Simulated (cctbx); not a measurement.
# Diagnosing a refinement

Cell a = 9.2390 Å, b = 6.4290 Å, c = 9.3700 Å, α = 90.00°, β = 108.82°, γ = 90.00°; space group C2/c (no. 15). The compound is Ag2Sn2O5.

Simulated single-crystal data (cctbx): Cu Kα, λ = 1.54184 Å, to d = 0.8 Å, 80 % of the full sphere, strongest reflection 70000 counts, noise from counting, a 2 % proportional error and a noise floor of 4 counts (s.d.); no absorption.

An anisotropic refinement with weights 1/σ² prints:

```text
Rint 0.017, 532 unique reflections to 0.80 A
cycle     R1     wR2    GooF  max shift (A)
   1  0.0390  0.1244   5.999   0.00973
   2  0.0142  0.0402   1.937   0.00018
final R1 0.0142 wR2 0.0401 GooF 1.937  parameters 41  data/parameter 13.0
atom        x        y        z      Ueq    occ   su(xyz)  su(Uiso or U11)
Cd1    0.89590  0.16335  0.55732   0.0250  1.000  0.00005  0.0002
Ag1    0.21469  0.67571  0.81341   0.0215  1.000  0.00004  0.0002
O1     0.01634  0.86501  0.62016   0.0241  1.000  0.00045  0.0015
O2     0.00000  0.66594  0.25000   0.0480  1.000  0.00082  0.0038
O3     0.80751  0.44862  0.46476   0.0507  1.000  0.00064  0.0022
difference map: max 0.57 min -0.84 rms 0.14
Q1    0.1029  0.1028  0.9468    8    0.58  0.39 A from Cd1
Q2    0.0734  0.0445  0.7880    8    0.39  1.58 A from Cd1
Q3    0.0614  0.3913  0.9833    8    0.34  1.21 A from O3
Q4    0.1380  0.0366  0.1030    8    0.32  1.34 A from O1
Q5    0.1139  0.3490  0.2223    8    0.29  1.05 A from Ag1
Q6    0.1406  0.0067  0.3566    8    0.28  1.46 A from Cd1
```

Q: Accept it or mend it, and why?

Mend it. The fault: wrong element: Cd1 is Sn. Against the right model at the same level, R1 goes from 0.0075 to 0.0142 and GooF from 0.85 to 1.94 and a hole of -0.8 e/Å³ opens. Cd1 has 2 electrons too few and its U shrinks to make up, as expected (near an absorption edge f′ can widen the mismatch well beyond the difference in Z).

The compound is Ag2Sn2O5. The right model at the same level gives:

```text
Rint 0.017, 532 unique reflections to 0.80 A
cycle     R1     wR2    GooF  max shift (A)
   1  0.0321  0.0995   4.801   0.00949
   2  0.0075  0.0177   0.855   0.00002
final R1 0.0075 wR2 0.0177 GooF 0.855  parameters 41  data/parameter 13.0
atom        x        y        z      Ueq    occ   su(xyz)  su(Uiso or U11)
Sn1    0.89592  0.16333  0.55732   0.0263  1.000  0.00002  0.0001
Ag1    0.21470  0.67571  0.81341   0.0201  1.000  0.00002  0.0001
O1     0.01612  0.86525  0.62012   0.0227  1.000  0.00020  0.0006
O2     0.00000  0.66620  0.25000   0.0465  1.000  0.00036  0.0017
O3     0.80778  0.44881  0.46505   0.0483  1.000  0.00028  0.0010
difference map: max 0.30 min -0.29 rms 0.08
Q1    0.1384  0.3601  0.2605    8    0.32  0.76 A from Ag1
Q2    0.0988  0.0681  0.7670    8    0.30  1.74 A from Sn1
Q3    0.0219  0.0997  0.8972    8    0.28  0.85 A from Sn1
Q4    0.0366  0.4761  0.3992    8    0.25  1.66 A from O3
Q5    0.0854  0.1127  0.4208    8    0.23  0.90 A from O1
Q6    0.0466  0.3614  0.9710    8    0.22  1.40 A from O3
```

Isotropic U is held between 0.0001 and 1 Å² by the program, and listed peak heights are interpolated, so they can pass the grid's maximum.

This is a model crystal, built by substitution and not relaxed, with assumed displacement parameters.

Run times and hardware (cctbx, Ag2Sn2O5), all on 1 thread of Arm Neoverse V2, shared host:

| run | wall time |
| --- | --- |
| refinement | 0.35 s |
| refinement (altered settings) | 0.35 s |

[Middle refinement cycles are left out of these outputs.]

[Logs are printed without paths, hosts, clocks, repeated set-up lines and the standing remarks that a program may print on its own settings, such as how far it seeks lower states.]
